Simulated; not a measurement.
```
The stack of H-CC-F chair under graphene, upper layer turned by 180° between two
1.0
     2.50740    0.00000    0.00000
    -1.25370    2.17148    0.00000
     0.00000    0.00000   41.27989
F C H
1 4 1
Direct
  0.66667 0.33333 0.43241
  0.66667 0.33333 0.46569
  0.33333 0.66667 0.47739
  0.66667 0.33333 0.56759
  0.00000 0.00000 0.56759
  0.33333 0.66667 0.50409
# method: plane-wave DFT, PBE-D3(BJ), built-in PAW (and 1 further level or step)
# program: unnamed code
# settings of one run: cutoff 420 eV, 66×66×1 k-mesh, Fermi-Dirac occupations, smearing width 0.02585 eV, 2 layers, stack of H-CC-F chair under graphene, upper layer turned by 180°, gates two, opposite, displacement field 0, PAW set soft 2, distance from the layer to a gate 4 Å
# cost: 9 runs, 7.8 min in all on 4 threads of AMD EPYC 7R13 (Zen 3), shared host (the runs of this entry)
# notes: The program’s warnings: xc potential rough in thin density.
# gap with uncharged gates: none
# electrostatic distance between the gates: 7.12 Å
# geometric distance between the gates: 13.6 Å
# gap at 3.62 V/nm: none
```

```
The 2H-TiCl2 monolayer between two gates
1.0
     3.23842    0.00000    0.00000
    -1.61921    2.80455    0.00000
     0.00000    0.00000   36.47153
Cl Ti
2 1
Direct
  0.33333 0.66667 0.45652
  0.33333 0.66667 0.54348
  0.00000 0.00000 0.50000
# method: plane-wave DFT, PBE-D3(BJ), built-in PAW (and 1 further level or step)
# program: unnamed code
# settings of one run: cutoff 420 eV, 36×36×1 k-mesh, smearing width 0.05 eV, 1 layers, stack 2H-TiCl2 monolayer, gates two, alike, added electrons 0, PAW set soft 2, distance from the layer to a gate 6 Å
# cost: 10 runs, 7.2 min in all on 4 threads of AMD EPYC 7R13 (Zen 3), shared host (the runs of this entry)
# gap with uncharged gates: 0.918 eV
# gate voltage at 6×10¹³ holes per cm²: -3.34 V
# Fermi level shift at 6×10¹³ holes per cm²: -0.49 eV
# gate voltage at 6×10¹³ electrons per cm²: +3.20 V
# Fermi level shift at 6×10¹³ electrons per cm²: +0.41 eV
# total capacitance near 4×10¹³ holes per cm²: 3.22 µF/cm²
# mean quantum capacitance near 4×10¹³ holes per cm²: 76 µF/cm²
```

[Logs are printed without paths, hosts, clocks, repeated set-up lines and the standing remarks that a program may print on its own settings, such as how far it seeks lower states.]

[Hosts, paths, dates, database ids (printed as entryN), source tags and the programs' standing remarks are cut or masked in the printed files.]

[Maps of the electrostatic potential energy from the program leave out the sawtooth potential of an applied field or a dipole correction, so their vacuum need not be flat; planar profiles and work functions include it.]
